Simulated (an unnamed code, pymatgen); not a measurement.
**What does LiTlF4 look like in a diffractometer?**

Space group C2/m (no. 12), a = 6.8023 Å, b = 6.8489 Å, c = 3.5381 Å, β = 90.05°.

```csv
site,atom,x,y,z
2d,Tl,1/2,0,1/2
4i,F,0.2906,0,0.9998
4h,F,1/2,0.3076,1/2
2a,Li,0,0,0
```

The structure is made up (other elements in a known structure type) and was relaxed with DFT (PBE) in that symmetry; it need not be stable.

Predict the lines for neutrons of λ = 1.1545 Å, 1° to 50° (the 25 strongest lines), with no thermal factor.

```csv
2θ (°),d (Å),I,hkl
13.739,4.8263,67.8,110
18.780,3.5381,23.0,001
19.409,3.4245,17.9,020
19.543,3.4011,12.9,200
27.135,2.4606,16.4,021
27.222,2.4530,100.0,2 0 -1
27.245,2.4509,99.9,201
27.680,2.4132,25.1,220
30.937,2.1643,85.8,130
33.652,1.9942,19.3,2 2 -1
33.672,1.9931,19.3,221
36.434,1.8465,22.5,1 3 -1
36.443,1.8461,22.5,131
36.576,1.8396,13.0,3 1 -1
36.603,1.8383,13.0,311
38.090,1.7690,45.9,002
39.405,1.7122,19.0,040
39.686,1.7006,28.4,400
42.055,1.6088,14.6,330
46.417,1.4648,45.5,3 3 -1
46.439,1.4642,45.4,331
48.553,1.4040,33.1,2 4 -1
48.567,1.4036,33.1,241
49.844,1.3699,36.6,1 3 -2
49.858,1.3695,36.4,132
```

The strongest lines are 2 0 -1 at 27.22°, 201 at 27.25° and 130 at 30.94°. These are simulated lines (pymatgen; kinematic powder neutron diffraction, constant wavelength, bound coherent scattering lengths of natural elements, Lorentz factor 1/(sin² θ cos θ), nuclear scattering alone).

Intensity goes as |F|² × multiplicity × Lorentz factor, with F = Σ b exp(−B s²) × Σ exp 2πi(hx + ky + lz) over the elements, s = sin θ/λ (b in fm):

| hkl | s (Å⁻¹) | Tl: b·T × phase sum | F: b·T × phase sum | Li: b·T × phase sum | abs F | m | L | I |
| --- | --- | --- | --- | --- | --- | --- | --- | --- |
| 2 0 -1 | 0.204 | 8.78 × (-2.00) | 5.65 × (-7.49) | -1.90 × (2.00) | 63.7 | 2 | 18.6 | 100.0 |
| 021 | 0.203 | 8.78 × (-2.00) | 5.65 × (7.00) | -1.90 × (2.00) | 18.2 | 4 | 18.7 | 16.4 |
| 220 | 0.207 | 8.78 × (2.00) | 5.65 × (-6.49) | -1.90 × (2.00) | 22.9 | 4 | 18.0 | 25.1 |

For 2 0 -1, |F| is 96 % of what all atoms in phase would give; for 021 it is 27 %.

Run times and hardware (LiTlF4), all on 4 threads of Arm Neoverse V2, shared host:

| program | run | level | atoms | k-mesh | cutoff | wall time |
| --- | --- | --- | --- | --- | --- | --- |
| pymatgen | neutron powder pattern | – | – | – | – | 1.2 s |
| unnamed code | cell relaxation | PBE | 6 | 6×6×7 | 420 eV | 24 s |

[Logs are printed without paths, hosts, clocks, repeated set-up lines and the standing remarks that a program may print on its own settings, such as how far it seeks lower states.]

[A formula made up here can match a known compound.]
